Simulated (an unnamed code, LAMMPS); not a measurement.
# Mg2+ triflate in trimethyl phosphate and diglyme at 440 K (131 atoms): cheaper and dearer calculations compared, part 2 of 2

Aim: see how far forces, energy, pressure and gap of Mg2+ triflate in trimethyl phosphate and diglyme at 440 K (131 atoms) move when the settings change, and what each change costs. A setting counts as converged where the r.m.s. difference of forces stays under 1 % of the r.m.s. force.

unnamed code; Kohn-Sham DFT, PBE+D3(BJ), PAW (set soft_2), plane waves.

The cell: 26 C, 28 O, 64 H, 4 P, 2 S, 6 F and 1 Mg. The network of contacts between molecules at the start is that of the classical potential that made the cell. The density was typed from a rule of thumb and may lie off the real one at this temperature. The Brillouin zone is sampled at Γ only, in a cell whose shortest periodic width is 12 Å.

So far, gap on the k-mesh (eV): step 10 (the reference in detail) 4.32.

## Step 11: Distances and neighbours

Bonds and neighbours are counted at the geometry of the runs.

Density 1.12 g/cm³, 13.00 Å³ an atom.

Pair distribution functions g(r), in bins of 0.2 Å:

| r (Å) | total | H-H | H-O | H-C | H-F | H-P | H-S |
| --- | --- | --- | --- | --- | --- | --- | --- |
| 0.90 | 0.08 | 0.00 | 0.00 | 0.43 | 0.00 | 0.00 | 0.00 |
| 1.10 | 4.16 | 0.00 | 0.00 | 21.50 | 0.00 | 0.00 | 0.00 |
| 1.30 | 0.39 | 0.00 | 0.00 | 0.00 | 0.00 | 0.00 | 0.00 |
| 1.50 | 1.50 | 0.00 | 0.00 | 0.00 | 0.00 | 0.00 | 0.00 |
| 1.70 | 0.98 | 3.34 | 0.00 | 0.00 | 0.00 | 0.00 | 0.00 |
| 1.90 | 0.98 | 2.60 | 1.18 | 0.10 | 0.00 | 0.00 | 0.00 |
| 2.10 | 1.48 | 0.53 | 4.42 | 1.39 | 0.00 | 0.00 | 0.00 |
| 2.30 | 0.47 | 0.63 | 0.43 | 0.23 | 0.68 | 0.00 | 0.00 |
| 2.50 | 0.93 | 0.85 | 0.89 | 0.39 | 0.00 | 1.71 | 0.00 |
| 2.70 | 1.06 | 0.65 | 1.39 | 0.92 | 0.93 | 1.84 | 0.00 |
| 2.90 | 0.79 | 0.91 | 0.76 | 0.64 | 0.21 | 2.29 | 0.00 |
| 3.10 | 0.92 | 0.96 | 0.86 | 0.68 | 0.91 | 2.23 | 1.08 |
| 3.30 | 0.81 | 0.88 | 0.97 | 0.90 | 0.16 | 1.71 | 0.48 |
| 3.50 | 0.73 | 0.81 | 0.65 | 0.93 | 0.57 | 2.40 | 1.72 |
| 3.70 | 0.96 | 0.68 | 1.10 | 0.83 | 1.39 | 0.97 | 1.53 |
| 3.90 | 1.08 | 1.16 | 1.04 | 1.34 | 0.94 | 0.17 | 1.06 |
| 4.10 | 1.02 | 0.95 | 1.24 | 0.94 | 0.72 | 1.25 | 0.63 |
| 4.30 | 0.96 | 1.06 | 0.98 | 1.05 | 0.94 | 0.58 | 1.44 |
| 4.50 | 1.17 | 1.37 | 1.19 | 1.15 | 0.61 | 0.51 | 0.80 |
| 4.70 | 0.98 | 1.00 | 0.97 | 1.00 | 1.03 | 0.95 | 0.72 |
| 4.90 | 1.02 | 1.00 | 0.98 | 1.11 | 1.16 | 1.20 | 1.55 |
| 5.10 | 1.08 | 1.19 | 1.03 | 1.07 | 1.22 | 1.34 | 1.22 |
| 5.30 | 1.04 | 0.98 | 1.09 | 1.09 | 0.94 | 1.12 | 1.51 |
| 5.50 | 1.00 | 0.84 | 0.90 | 1.02 | 1.27 | 0.95 | 0.69 |
| 5.70 | 0.96 | 0.92 | 1.02 | 0.87 | 1.09 | 1.31 | 0.48 |
| 5.90 | 1.00 | 1.06 | 0.97 | 0.88 | 1.52 | 1.00 | 0.92 |

Bonds by pair of elements; cutoffs follow the first minimum of g(r), held within bounds set by covalent radii, and pairs that aren't listed don't count as bonded:

| pair A-B | cutoff (Å) | bonds | mean length (Å) | spread (Å) | shortest (Å) | B about A | A about B |
| --- | --- | --- | --- | --- | --- | --- | --- |
| H-C | 1.34 | 64 | 1.09 | 0.037 | 1 | 1 | 2.46 |
| O-C | 1.73 | 24 | 1.43 | 0.029 | 1.36 | 0.857 | 0.923 |
| O-P | 2.08 | 16 | 1.58 | 0.055 | 1.47 | 0.571 | 4 |
| O-S | 1.88 | 6 | 1.45 | 0.024 | 1.42 | 0.214 | 3 |
| O-Mg | 2.62 | 6 | 2.07 | 0.098 | 1.93 | 0.214 | 6 |
| C-C | 1.85 | 4 | 1.49 | 0.026 | 1.48 | 0.308 | 0.308 |
| C-F | 1.62 | 6 | 1.36 | 0.019 | 1.33 | 0.231 | 1 |
| C-S | 2.21 | 2 | 1.82 | 0.003 | 1.82 | 0.077 | 1 |

How many atoms have how many bonded neighbours:

| element | mean | 1 | 2 | 3 | 4 | 6 |
| --- | --- | --- | --- | --- | --- | --- |
| C | 4 | 0 | 0 | 0 | 26 | 0 |
| F | 1 | 6 | 0 | 0 | 0 | 0 |
| H | 1 | 64 | 0 | 0 | 0 | 0 |
| Mg | 6 | 0 | 0 | 0 | 0 | 1 |
| O | 1.86 | 6 | 20 | 2 | 0 | 0 |
| P | 4 | 0 | 0 | 0 | 4 | 0 |
| S | 4 | 0 | 0 | 0 | 2 | 0 |

Bond angles (no mean is given where the spread exceeds 20°):

| angle | count | mean (°) | spread (°) |
| --- | --- | --- | --- |
| H-C-O | 64 | 110 | 4.6 |
| H-C-H | 56 | 109 | 5.3 |
| O-P-O | 24 | 109 | 6.6 |
| C-C-H | 16 | 109 | 3.2 |
| O-Mg-O | 15 | - | - |

Bond length by coordination (bonds to H left out):

| element | coordination | atoms | mean bond length (Å) |
| --- | --- | --- | --- |
| O | 1 | 6 | 1.46 |
| O | 2 | 20 | 1.56 |
| O | 3 | 2 | 1.65 |

For some of the pairs, g(r) has its first main peak near 1.8 Å (H-H), 2.1 Å (H-O) and 1.1 Å (H-C). Counting bonds as in the table, all C atoms have 4, all F atoms have 1, all H atoms have 1 and all Mg atoms have 6 bonded neighbours. The H-C-O angle averages 110° with a spread of 5°.

Local excerpt of 15 atoms (numbers count through the whole input) about C4, which bears the longest force; x, y, z are measured from there.

| atom | x | y | z | distance (Å) | bonds | Löwdin charge (e) | Fx | Fy | Fz (eV/Å) |
| --- | --- | --- | --- | --- | --- | --- | --- | --- | --- |
| C4 | 0.00 | 0.00 | 0.00 | 0.00 | 4 | -0.10 | -3.97 | 2.66 | 1.75 |
| H15 | 0.90 | -0.36 | -0.23 | 1.00 | 1 | 0.23 | 4.15 | -0.87 | -0.92 |
| H16 | -0.49 | 0.45 | -0.85 | 1.08 | 1 | 0.19 | -0.17 | -0.05 | -0.95 |
| O5 | 0.02 | 1.07 | 1.03 | 1.48 | 2 | -0.37 | 1.50 | 0.16 | -1.08 |
| C3 | -0.74 | -1.19 | 0.48 | 1.48 | 4 | -0.07 | -0.03 | -1.97 | -1.65 |
| H13 | -0.43 | -1.35 | 1.50 | 2.06 | 1 | 0.19 | -0.28 | -0.29 | 1.01 |
| H14 | -0.36 | -2.06 | -0.09 | 2.09 | 1 | 0.20 | -0.08 | 0.05 | -0.15 |
| C6 | 0.75 | 2.22 | 0.45 | 2.38 | 4 | -0.06 | -0.61 | 0.05 | 2.02 |
| O2 | -2.19 | -1.21 | 0.30 | 2.52 | 3 | -0.38 | 2.42 | -0.19 | 0.83 |
| H17 | 0.13 | 2.60 | -0.32 | 2.62 | 1 | 0.18 | -0.23 | 0.16 | -1.71 |
| H18 | 1.80 | 1.98 | 0.20 | 2.68 | 1 | 0.19 | -0.37 | -0.16 | -0.31 |
| H10 | -1.84 | -0.01 | 1.96 | 2.69 | 1 | 0.20 | 0.77 | 0.14 | 0.29 |
| C1 | -2.54 | -0.17 | 1.16 | 2.80 | 4 | -0.25 | -1.40 | 1.04 | 0.26 |
| H12 | -2.66 | 0.73 | 0.58 | 2.82 | 1 | 0.19 | -0.08 | 0.62 | 0.01 |
| H80 | 0.95 | 0.75 | -2.60 | 2.87 | 1 | 0.23 | -0.24 | -0.64 | 0.05 |

The column of bonds counts only the pairs H-C within 1.34 Å, O-C within 1.73 Å, O-P within 2.08 Å, O-S within 1.88 Å, O-Mg within 2.62 Å, C-C within 1.85 Å, C-F within 1.62 Å, C-S within 2.21 Å; other neighbours, such as metal atoms beside each other in a compound, aren't counted, and periodic images can show an atom twice.

## Step 12: What came out

- free energy per atom: -267.3993 eV/atom
- pressure: 1.198 GPa
- r.m.s. force component: 1.056 eV/Å
- gap (highest filled to lowest empty level): 4.321 eV
- wall time of the 6 DFT runs: 5.5 min

**Reading.** Tightening the reference moves its forces by 0.38 % with a cutoff of 500 eV, within the tolerance. No finished run tests a denser k-mesh on its own, so convergence there is open. Of the other numerical variants, scf.convergence.dr2_threshold = 1e-11 (0.001 %) and support functions low (0.51 %) stay within 1 % of the reference. Among the changes of functional, dispersion, potentials or spin set against this reference, rPW86 exchange with PBE correlation+rVV10 moves the forces most, by 133 meV/Å r.m.s. (13 %). At 131 atoms the run with support functions low takes roughly 7.7 times the time of plane waves (whose run also made extra analyses, so the like-for-like ratio is larger), in 16 SCF cycles against 11. Differences between support functions and plane waves include what basis error the plane-wave run still has.

The highest filled and lowest empty levels differ by 4.32 eV (at Γ alone); a semilocal functional tends to put such gaps too low. In a disordered cell it changes from sample to sample and from frame to frame. Counting bonds as in the table, all C atoms have 4, all F atoms have 1, all H atoms have 1 and all Mg atoms have 6 bonded neighbours.

**Limits.** The force components of 1.1 eV/Å r.m.s. come partly from thermal motion and partly from the difference between the classical potential and DFT, above all in bond lengths inside molecules. The pressure of a single frame lacks the kinetic term.

Wall times in the study that this comes from, which may hold more runs than are used here (MgP4H64C26S2O28F6, 131 atoms), on shared hosts:

| program | run | level | k-mesh | cutoff | hardware | runs | wall time |
| --- | --- | --- | --- | --- | --- | --- | --- |
| unnamed code | SCF and DOS | PBE+D3(BJ) | 1×1×1 | 420 eV | 4 threads of Arm Neoverse V2 | 2 | 24 to 28 s each |
| unnamed code | SCF and DOS | – | 1×1×1 | 420 eV | 4 threads of Arm Neoverse V2 | 1 | 37 s |
| unnamed code | SCF and DOS | PBE+D3(BJ), low-accuracy support functions | 1×1×1 | 420 eV | 4 threads of Arm Neoverse V2 | 1 | 3.1 min |
| unnamed code | SCF and DOS | PBE+D3(BJ) | 1×1×1 | 500 eV | 4 threads of Arm Neoverse V2 | 1 | 29 s |
| unnamed code | SCF and DOS | RPBE+D3(BJ) | 1×1×1 | 420 eV | 4 threads of Arm Neoverse V2 | 1 | 25 s |

[Hosts, paths, dates, database ids (printed as entryN), source tags and the programs' standing remarks are cut or masked in the printed files.]
